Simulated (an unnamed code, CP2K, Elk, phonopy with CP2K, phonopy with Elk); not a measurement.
**MgIF (P3m1): modes at Γ in several programs**

Is this structure of MgIF (P3m1) stable at the zone centre, and do the programs agree?

Main program and level: unnamed code; DFT LDA, scalar-relativistic, plane waves, PAW (first level).

The structure was built from a prototype and need not be the compound's stable phase.

**1. The starting structure**

It takes space group P3m1 (No. 156, trigonal). Conventional cell: a = 3.514 Å, b = 3.514 Å, c = 5.623 Å, α = 90.00°, β = 90.00°, γ = 120.00°. Nearest to Mg lie 3 I at 2.47 Å and 3 F at 2.47 Å. Nearest to F lie 3 Mg at 2.47 Å. Nearest to I lie 3 Mg at 2.47 Å. Farther neighbours and most contacts between anions are not listed.

**2. A probe with smearing**

A cheap run with smearing and empty bands tells whether the crystal has a gap, which sets the smearing width and the k meshes later on.

File input.yaml:

```yaml
crystal:
  lattice:
    - [3.51428634, 0.0, 0.0]
    - [-1.75714317, 3.04346125, 0.0]
    - [0.0, 0.0, 5.62285814]
  atoms:
    - { symbol: Mg, position: [0.0, 0.0, 0.0] }
    - { symbol: F, position: [0.33333333, 0.66666667, 0.25] }
    - { symbol: I, position: [0.66666667, 0.33333333, 0.75] }
kpoints:
  mp_grid: { grid: [6, 6, 4] }
hamiltonian:
  xc: lda
scf:
  occupations: { method: gaussian, width: 0.1 }
output:
  forces: true
  stress: true
  eigenvalues: true
```

The run is started by

```sh
dft run input.yaml --threads 2 --pin off --max-ram 5120MiB --backend cpu --events-out ev --progress --plain --runs-dir out
```

Numbers of over 12 decimals in the logs are rounded to 6 here.

What it wrote:

```text
Engine: dft, x86_64-unknown-linux-gnu
Pseudopotentials: kind: paw
Pseudopotential: Mg, paw, valence charge 10, recommended cutoff 420 eV (normal), Mg.paw
Pseudopotential: F, paw, valence charge 7, recommended cutoff 420 eV (normal), F.paw
Pseudopotential: I, paw, valence charge 17, recommended cutoff 420 eV (normal), I.paw
Functional definition: SPW92
  exchange = slater_x
  correlation = pw_c
Crystal: 3 atoms, lattice volume = 60.140 Å³
Basis set: ecut = 420 eV, 1165 PW (Γ)
Bands: 21, of which v1, the nominal top of the filled ones, is band 17 counted from 1 (16 counted from 0)
Symmetry: 6 space group operations
Space group: P3m1 (ITA 156), of the structure as read, at distance tolerance 3.9e-5 Å
k-points: 24 of 144 (time reversal used)
Non-local potential: Mg, projectors of the file, l = 0: 3, l = 1: 2, l = 2: 1
Non-local potential: F, projectors of the file, l = 0: 2, l = 1: 2, l = 2: 1
[...]
E_core_change = 1.044946  (= ΣΔE_core)
  E_smearing   = -0.000000  (= −TS)
  E_closure    = -0.000000  (closes the sum)
  Σ components = -10052.730904   (vs F -10052.730904, Δ=0.00e0)
--- Forces (eV/Å), atoms counted from 1 ---
  atom   1  Mg     0.00000000     0.00000000     5.08436804
  atom   2  F     -0.00000000     0.00000000    -1.79274029
  atom   3  I     -0.00000000    -0.00000000    -3.29155217
  max |Σ_I F_I| component: 7.56e-5 eV/Å
--- Stress (GPa, compression-positive) ---
       14.577367       0.000000       0.000000
        0.000000      14.577367       0.000000
        0.000000       0.000000       3.243838
  P = ⅓ Tr σ = 10.7995 GPa (107.995 kbar)
--- Band table (eV; the first three rows and the last of 24) ---
  k-point 0: bands = [... 13 lower, 3.7720, 4.6848, 6.3786, 6.3786, 9.1893, 12.6180, 14.1815, 14.1815]
  k-point 1: bands = [... 13 lower, 3.7777, 4.0821, 6.3723, 6.3723, 10.0813, 12.6573, 14.1542, 14.1542]
  k-point 2: bands = [... 13 lower, 3.7831, 3.7831, 6.3660, 6.3660, 11.2945, 12.6803, 14.0577, 14.1284]
  k-point 23: bands = [... 13 lower, 2.5857, 3.0337, 3.9345, 4.8328, 11.4628, 11.5790, 14.6225, 16.5946]
[key lines of the parts left out:]
SCF converged after 7 iterations
Free energy (F): -10052.730904 eV
Fermi energy:    7.785723 eV
```

The job ended after 1 s (2 threads of Intel Xeon 6975P-C (Granite Rapids), shared host; peak memory 0.36 GiB; 1.8 s of CPU time).

Worked out from the results:

- pressure: 10.80 GPa
- gap on the k-mesh: 2.811 eV
- volume per atom: 20.05 Å³

A gap of 2.8 eV opens on this mesh, so the crystal is taken as an insulator; the start stands at 11 GPa.

**3. Rough relaxation**

The start is far from rest, so a first relaxation with loose thresholds takes it most of the way.

input.yaml: that of step 2 with these lines changed.

```diff
@@ -19 +19,6 @@
   eigenvalues: true
+relax:
+  adjacent_minimum: "off"
+  f_tol: 0.05
+  max_steps: 80
+  cell: { stress_tol: 0.5 }
```

What it wrote:

```text
[...]
Crystal: 3 atoms, lattice volume = 60.140 Å³
Basis set: ecut = 420 eV, 1165 PW (Γ)
Bands: 21, of which v1, the nominal top of the filled ones, is band 17 counted from 1 (16 counted from 0)
Symmetry: 6 space group operations
[...]
k-points: 24 of 144 (time reversal used)
[...]
SCF iter   1: F=—  HF=-10052.743832 eV  |F-HF|=—  |Δ(HF+E_count)|=         —  Δρ=9.87e-3  dr2=3.70e-2  ethr=1.77e-3  ⟨swp⟩=6.6  Hψ=2852  notcnv=0
[...]
SCF iter   7: F=-10052.730904 eV  HF=-10052.730904 eV  |F-HF|=5.60e-10  |Δ(HF+E_count)|=   3.25e-8  Δρ=8.35e-6  dr2=5.13e-8  ethr=2.94e-10  ⟨swp⟩=7.6  Hψ=2552  notcnv=0
SCF 1 converged in 7 iterations: F = -10052.730904 eV  dr2 = 5.13e-8
[...]
P = ⅓ Tr σ = -0.0312 GPa (-0.312 kbar)
--- Band table (eV; the first three rows and the last of 24) ---
  k-point 0: bands = [... 13 lower, 2.0452, 5.6212, 8.1327, 8.1327, 8.7146, 13.5770, 16.0471, 16.0471]
  k-point 1: bands = [... 13 lower, 2.0511, 4.5559, 8.1517, 8.1517, 10.2730, 13.7470, 15.9573, 15.9573]
  k-point 2: bands = [... 13 lower, 2.6737, 3.4463, 8.1711, 8.1711, 12.2111, 13.8180, 15.4131, 15.9003]
  k-point 23: bands = [... 13 lower, 2.0941, 4.0591, 5.3545, 5.8839, 11.0697, 12.9519, 15.8671, 16.4029]
--- Relaxed structure (7 steps of the walk, 7 accepted, 1 SCFs on fresh bases) ---
  F+E_penalty+E_count = -10054.32571596 eV   max|allowed force component| = 1.137e-2 eV/Å   (the final SCF, on the basis selected at the relaxed cell)
  cell:  # Å, volume = 57.8348 Å³
    - [3.655782, 0, -2.7727588911753475e-17]
    - [-1.827891, 3.166000, 1.3863794455876737e-17]
    - [-4.436414220255713e-17, 0, 4.996868]
  atoms:
    - { symbol: Mg, position: [1.743882918124043e-17, 0, 0.098172] }
    - { symbol: F, position: [0.333333, 0.666667, 0.194458] }
    - { symbol: I, position: [0.666667, 0.333333, 0.707370] }
[key lines of the parts left out:]
SCF converged after 5 iterations
Free energy (F): -10054.325716 eV
Fermi energy:    8.453413 eV
```

The job ended after 8.9 s (2 threads; peak memory 0.38 GiB; 16 s of CPU time).

Relaxation path:

```csv
step,energy less that of the first step (eV),largest force component (eV/Å),pressure (GPa),volume (Å³)
1,0.0000,5.0843,10.80,60.14
2,-1.1471,2.0665,1.62,62.26
3,-1.4992,0.5623,1.73,61.75
4,-1.5325,0.2633,0.19,62.84
5,-1.5685,0.0951,-0.01,60.48
6,-1.5887,0.1045,0.26,57.92
7,-1.5913,0.0101,-0.09,57.83
8*,-1.5948,0.0114,-0.03,57.83
```

Relaxation steps marked * repeat the geometry before them on a plane-wave basis chosen anew for their cell, so energy and pressure can jump there.

The run keeps the 6 symmetry operations that it works with, so distortions that break them were not tested.

```csv
"conventional cell, symmetrised",before,after,change
a (Å),3.514,3.656,+4.0 %
b (Å),3.514,3.656,+4.0 %
c (Å),5.623,4.997,-11.1 %
volume (Å³/atom),20.05,19.28,-3.8 %
```

The atoms that moved most (Å, as changes of fractional coordinates times the final cell):

```csv
atom,dx,dy,dz,length
Mg1,0.000,0.000,0.491,0.491
F2,0.000,0.000,-0.278,0.278
I3,0.000,0.000,-0.213,0.213
```

The relaxed structure:

```cif
data_structure
_symmetry_space_group_name_H-M 'P 1'
_symmetry_Int_Tables_number 1
_cell_length_a 3.6558
_cell_length_b 3.6558
_cell_length_c 4.9969
_cell_angle_alpha 90.000
_cell_angle_beta 90.000
_cell_angle_gamma 120.000
_cell_volume 57.83
loop_
_atom_site_label
_atom_site_type_symbol
_atom_site_fract_x
_atom_site_fract_y
_atom_site_fract_z
_atom_site_occupancy
Mg1 Mg 0.00000 0.00000 0.09817 1
F2 F 0.33333 0.66667 0.19446 1
I3 I 0.66667 0.33333 0.70737 1
```

Worked out from the results:

```yaml
pressure: -0.03123 GPa
volume_per_atom: 19.28 Å³
gap_on_the_k_mesh: 0.5435 eV
```

**4. Relaxing the cell and atoms**

Harmonic phonons need atoms free of forces, and the cell at zero pressure is wanted, so the reference level first brings cell and atoms to rest.

File input.yaml:

```yaml
crystal:
  lattice:
    - [3.655782336, 0.0, 0.0]
    - [-1.827891168, 3.1660003736, 0.0]
    - [0.0, 0.0, 4.9968678813]
  atoms:
    - { symbol: Mg, position: [0.0, 0.0, 0.0981718809] }
    - { symbol: F, position: [0.3333333333, 0.6666666667, 0.1944583431] }
    - { symbol: I, position: [0.6666666667, 0.3333333333, 0.7073697761] }
kpoints:
  mp_grid: { grid: [9, 9, 6] }
hamiltonian:
  xc: lda
scf:
  occupations: { method: gaussian, width: 0.02 }
output:
  forces: true
  stress: true
  eigenvalues: true
  write_density: true
  write_potential: true
  elf: true
  volumetric_format: npy
relax:
  adjacent_minimum: "off"
  f_tol: 0.005
  max_steps: 80
  cell: { stress_tol: 0.05 }
```

What it wrote:

```text
[...]
Crystal: 3 atoms, lattice volume = 57.835 Å³
Basis set: ecut = 420 eV, 1121 PW (Γ)
Bands: 21, of which v1, the nominal top of the filled ones, is band 17 counted from 1 (16 counted from 0)
Symmetry: 6 space group operations
[...]
k-points: 62 of 486 (time reversal used)
[...]
SCF iter   1: F=—  HF=-10054.348993 eV  |F-HF|=—  |Δ(HF+E_count)|=         —  Δρ=1.24e-2  dr2=6.10e-2  ethr=1.77e-3  ⟨swp⟩=6.8  Hψ=6993  notcnv=0
[...]
SCF iter   7: F=-10054.329803 eV  HF=-10054.329803 eV  |F-HF|=1.74e-9  |Δ(HF+E_count)|=   8.75e-9  Δρ=3.12e-6  dr2=5.48e-9  ethr=2.94e-10  ⟨swp⟩=9.6  Hψ=9342  notcnv=0
SCF 1 converged in 7 iterations: F = -10054.329803 eV  dr2 = 5.48e-9
[...]
relax step   1: F+E_penalty+E_count = -10054.32980309 eV  Δ(F+E_penalty+E_count) = +0.000e0 eV  max|allowed force component| = 8.155e-3 eV/Å  Δτ_max = 0.0000 Å  P = -0.069 GPa  Ω = 57.835 Å³  (7 SCF iters, dr2 threshold 1.00e-7 eV, accepted)
[...]
relax step   2: F+E_penalty+E_count = -10054.33080187 eV  Δ(F+E_penalty+E_count) = -9.988e-4 eV  max|allowed force component| = 1.759e-2 eV/Å  Δτ_max = 0.0042 Å  P = +0.077 GPa  Ω = 57.569 Å³  energy of the carried Pulay correction = +5.269e-4 eV  (5 SCF iters, dr2 threshold 3.00e-7 eV, accepted)
[...]
relax step   4: F+E_penalty+E_count = -10054.33115727 eV  Δ(F+E_penalty+E_count) = -2.167e-4 eV  max|allowed force component| = 2.159e-2 eV/Å  Δτ_max = 0.0089 Å  P = -0.092 GPa  Ω = 57.470 Å³  energy of the carried Pulay correction = +7.221e-4 eV  (6 SCF iters, dr2 threshold 4.24e-8 eV, accepted)
[...]
relax step   6: F+E_penalty+E_count = -10054.33131430 eV  Δ(F+E_penalty+E_count) = +6.173e-5 eV  max|allowed force component| = 4.583e-4 eV/Å  Δτ_max = 0.0030 Å  P = -0.003 GPa  Ω = 57.430 Å³  energy of the carried Pulay correction = +8.025e-4 eV  (5 SCF iters, dr2 threshold 1.07e-8 eV, accepted)
[...]
relax step   7: F+E_penalty+E_count = -10054.33051915 eV  Δ(F+E_penalty+E_count) = +7.951e-4 eV  max|allowed force component| = 5.548e-4 eV/Å  Δτ_max = 0.0000 Å  P = -0.027 GPa  Ω = 57.430 Å³  stress off target by 4.10e-2 GPa  SCF on the basis re-selected at this cell (its energy is not comparable with the rows above)  (6 SCF iters)
basis re-selected at this cell: Δ(F+E_penalty+E_count) = +7.951e-4 eV, ΔP = -0.023 GPa vs the last step (what re-selecting the basis moved, of the pressure what is left beyond the Pulay correction that the steps carried, after the strain that the cell walked since its last selection, with what the two solves' SCF thresholds leave and, on support functions, any second-order correction that the steps lacked; it is no m [...]
SCF converged after 6 iterations
Free energy (F): -10054.330519 eV
[...]
Internal energy: -10054.330519 eV  (E = F + TS)
E sigma→0 (E₀):  -10054.330519 eV
Fermi energy:    8.526178 eV
[...]
--- Forces (eV/Å), atoms counted from 1 ---
  atom   1  Mg     0.00000000     0.00000000    -0.00055493
  atom   2  F     -0.00000000    -0.00000000     0.00010313
  atom   3  I      0.00000000     0.00000000     0.00045142
  max |Σ_I F_I| component: 3.81e-7 eV/Å
--- Stress (GPa, compression-positive) ---
       -0.019532      -0.000000      -0.000000
       -0.000000      -0.019532       0.000000
       -0.000000       0.000000      -0.040971
  P = ⅓ Tr σ = -0.0267 GPa (-0.267 kbar)
--- Band table (eV; the first three rows and the last of 62) ---
  k-point 0: bands = [... 13 lower, 2.1449, 5.7647, 8.1754, 8.1754, 8.8331, 13.6000, 16.1033, 16.1033]
  k-point 1: bands = [... 13 lower, 2.1485, 5.1645, 8.1861, 8.1861, 9.6671, 13.6914, 16.0509, 16.0509]
  k-point 2: bands = [... 13 lower, 2.3640, 4.1629, 8.2078, 8.2078, 11.2949, 13.8770, 15.9676, 15.9676]
  k-point 61: bands = [... 13 lower, 2.1775, 4.1401, 5.4913, 5.9682, 11.1205, 13.0440, 16.0838, 16.5088]
--- Relaxed structure (6 steps of the walk, 6 accepted, 1 SCFs on fresh bases) ---
[...]
cell:  # Å, volume = 57.4298 Å³
    - [3.663810, 0.0, -4.963943661254409e-18]
    - [-1.831905, 3.172953, 2.4819718306272216e-18]
    - [-6.784914517905187e-18, 0, 4.940158]
  atoms:
    - { symbol: Mg, position: [5.605594950982931e-19, 0, 0.100942] }
    - { symbol: F, position: [0.333333, 0.666667, 0.194128] }
    - { symbol: I, position: [0.666667, 0.333333, 0.704929] }
```

It took 19 s on 2 threads; peak memory 0.45 GiB.

Step by step:

```csv
step,energy less that of the first step (eV),largest force component (eV/Å),pressure (GPa),volume (Å³)
1,0.0000,0.0082,-0.07,57.83
2,-0.0010,0.0176,0.08,57.57
3,-0.0011,0.0260,0.01,57.56
4,-0.0014,0.0216,-0.09,57.47
5,-0.0016,0.0131,-0.02,57.39
6,-0.0015,0.0005,0.00,57.43
7*,-0.0007,0.0006,-0.03,57.43
```

Relaxation steps marked * repeat the geometry before them on a plane-wave basis chosen anew for their cell, so energy and pressure can jump there.

Forces are held to the 6 operations that the run works with; a distortion that breaks them can't arise in this run.

```csv
"conventional cell, symmetrised",before,after,change
a (Å),3.656,3.664,+0.2 %
b (Å),3.656,3.664,+0.2 %
c (Å),4.997,4.940,-1.1 %
volume (Å³/atom),19.28,19.14,-0.7 %
```

The atoms that moved most (Å, as changes of fractional coordinates times the final cell):

```csv
atom,dx,dy,dz,length
Mg1,0.000,0.000,0.014,0.014
I3,0.000,0.000,-0.012,0.012
```

The relaxed structure:

```cif
data_structure
_symmetry_space_group_name_H-M 'P 1'
_symmetry_Int_Tables_number 1
_cell_length_a 3.6638
_cell_length_b 3.6638
_cell_length_c 4.9402
_cell_angle_alpha 90.000
_cell_angle_beta 90.000
_cell_angle_gamma 120.000
_cell_volume 57.43
loop_
_atom_site_label
_atom_site_type_symbol
_atom_site_fract_x
_atom_site_fract_y
_atom_site_fract_z
_atom_site_occupancy
Mg1 Mg 0.00000 0.00000 0.10094 1
F2 F 0.33333 0.66667 0.19413 1
I3 I 0.66667 0.33333 0.70493 1
```

Worked out from the results:

```yaml
pressure: -0.02668 GPa
gap_on_the_k_mesh: 0.6144 eV
volume_per_atom: 19.14 Å³
```

**5. Tight relaxation**

Linear response wants forces and stress near zero, so the relaxation is tightened. Mesh or smearing change with it, which can move the cell a little.

File input.yaml:

```yaml
crystal:
  lattice:
    - [3.6638103899, 0.0, 0.0]
    - [-1.8319051949, 3.1729528723, 0.0]
    - [0.0, 0.0, 4.9401584908]
  atoms:
    - { symbol: Mg, position: [0.0, 0.0, 0.1009423621] }
    - { symbol: F, position: [0.3333333333, 0.6666666667, 0.1941282306] }
    - { symbol: I, position: [0.6666666667, 0.3333333333, 0.7049294074] }
kpoints:
  mp_grid: { grid: [9, 9, 6] }
hamiltonian:
  xc: lda
scf:
  occupations: { method: fixed }
output:
  forces: true
  stress: true
  eigenvalues: true
relax:
  adjacent_minimum: "off"
  f_tol: 0.001
  max_steps: 60
  cell: { stress_tol: 0.01 }
```

What it wrote:

```text
[...]
Crystal: 3 atoms, lattice volume = 57.430 Å³
Basis set: ecut = 420 eV, 1133 PW (Γ)
Bands: 21, of which v1, the nominal top of the filled ones, is band 17 counted from 1 (16 counted from 0)
Symmetry: 6 space group operations
[...]
k-points: 62 of 486 (time reversal used)
[...]
SCF iter   1: F=—  HF=-10054.349841 eV  |F-HF|=—  |Δ(HF+E_count)|=         —  Δρ=1.26e-2  dr2=6.20e-2  ethr=1.77e-3  ⟨swp⟩=5.1  Hψ=5834  notcnv=0  defer=122
[...]
SCF iter   7: F=-10054.330519 eV  HF=-10054.330519 eV  |F-HF|=9.11e-10  |Δ(HF+E_count)|=   8.47e-9  Δρ=2.99e-6  dr2=4.74e-9  ethr=2.94e-10  ⟨swp⟩=8.4  Hψ=6560  notcnv=0
SCF 1 converged in 7 iterations: F = -10054.330519 eV  dr2 = 4.74e-9
[...]
relax step   1: F+E_penalty+E_count = -10054.33051915 eV  Δ(F+E_penalty+E_count) = +0.000e0 eV  max|allowed force component| = 5.516e-4 eV/Å  Δτ_max = 0.0000 Å  P = -0.027 GPa  Ω = 57.430 Å³  (7 SCF iters, dr2 threshold 1.00e-7 eV, accepted)
[...]
relax step   2: F+E_penalty+E_count = -10054.33061087 eV  Δ(F+E_penalty+E_count) = -9.172e-5 eV  max|allowed force component| = 2.419e-3 eV/Å  Δτ_max = 0.0006 Å  P = +0.004 GPa  Ω = 57.388 Å³  energy of the carried Pulay correction = +8.756e-5 eV  (5 SCF iters, dr2 threshold 4.20e-9 eV, accepted)
[...]
relax step   5: F+E_penalty+E_count = -10054.33056280 eV  Δ(F+E_penalty+E_count) = +5.750e-5 eV  max|allowed force component| = 5.194e-4 eV/Å  Δτ_max = 0.0000 Å  P = -0.009 GPa  Ω = 57.386 Å³  stress off target by 9.02e-3 GPa  SCF on the basis re-selected at this cell (its energy is not comparable with the rows above)  (5 SCF iters)
[...]
SCF converged after 5 iterations
Free energy (F): -10054.330563 eV
[...]
Internal energy: -10054.330563 eV  (E = F + TS)
E sigma→0 (E₀):  -10054.330563 eV
Fermi energy:    8.226661 eV
[...]
--- Forces (eV/Å), atoms counted from 1 ---
  atom   1  Mg    -0.00000000    -0.00000000     0.00051905
  atom   2  F      0.00000000     0.00000000    -0.00031933
  atom   3  I     -0.00000000    -0.00000000    -0.00020075
  max |Σ_I F_I| component: 1.03e-6 eV/Å
--- Stress (GPa, compression-positive) ---
       -0.008868       0.000000       0.000000
        0.000000      -0.008868      -0.000000
        0.000000      -0.000000      -0.009024
  P = ⅓ Tr σ = -0.0089 GPa (-0.089 kbar)
--- Band table (eV; the first three rows and the last of 62) ---
  k-point 0: bands = [... 13 lower, 2.1543, 5.7784, 8.1829, 8.1829, 8.8456, 13.6061, 16.1118, 16.1118]
  k-point 1: bands = [... 13 lower, 2.1579, 5.1763, 8.1937, 8.1937, 9.6821, 13.6982, 16.0590, 16.0590]
  k-point 2: bands = [... 13 lower, 2.3739, 4.1723, 8.2156, 8.2156, 11.3137, 13.8855, 15.9752, 15.9752]
  k-point 61: bands = [... 13 lower, 2.1855, 4.1485, 5.5043, 5.9777, 11.1282, 13.0544, 16.1041, 16.5213]
--- Relaxed structure (4 steps of the walk, 4 accepted, 1 SCFs on fresh bases) ---
[...]
cell:  # Å, volume = 57.3861 Å³
    - [3.664051, -2.886938607431106e-11, -2.0810590929551942e-19]
    - [-1.832026, 3.173162, 0]
    - [-2.8060299671305485e-19, 0, 4.935750]
  atoms:
    - { symbol: Mg, position: [0, 0, 0.101150] }
    - { symbol: F, position: [0.333333, 0.666667, 0.194118] }
    - { symbol: I, position: [0.666667, 0.333333, 0.704732] }
```

It took 12 s on 2 threads; peak memory 0.44 GiB.

Little changed from the start: no atom moved by 0.005 Å and no cell edge by 0.1 %.

Numbers from this step:

```
pressure          : -0.008920 GPa
gap on the k-mesh : 0.6190 eV
volume per atom   : 19.13 Å³
```

The pressure is down to 0.009 GPa, small enough for phonons.

[end of part 1 of 2]

[Host names and launcher messages were left out of these logs when they were recorded.]

[Logs are printed without paths, hosts, clocks, repeated set-up lines and the standing remarks that a program may print on its own settings, such as how far it seeks lower states.]

[Hosts, paths, dates, database ids (printed as entryN), source tags and the programs' standing remarks are cut or masked in the printed files.]
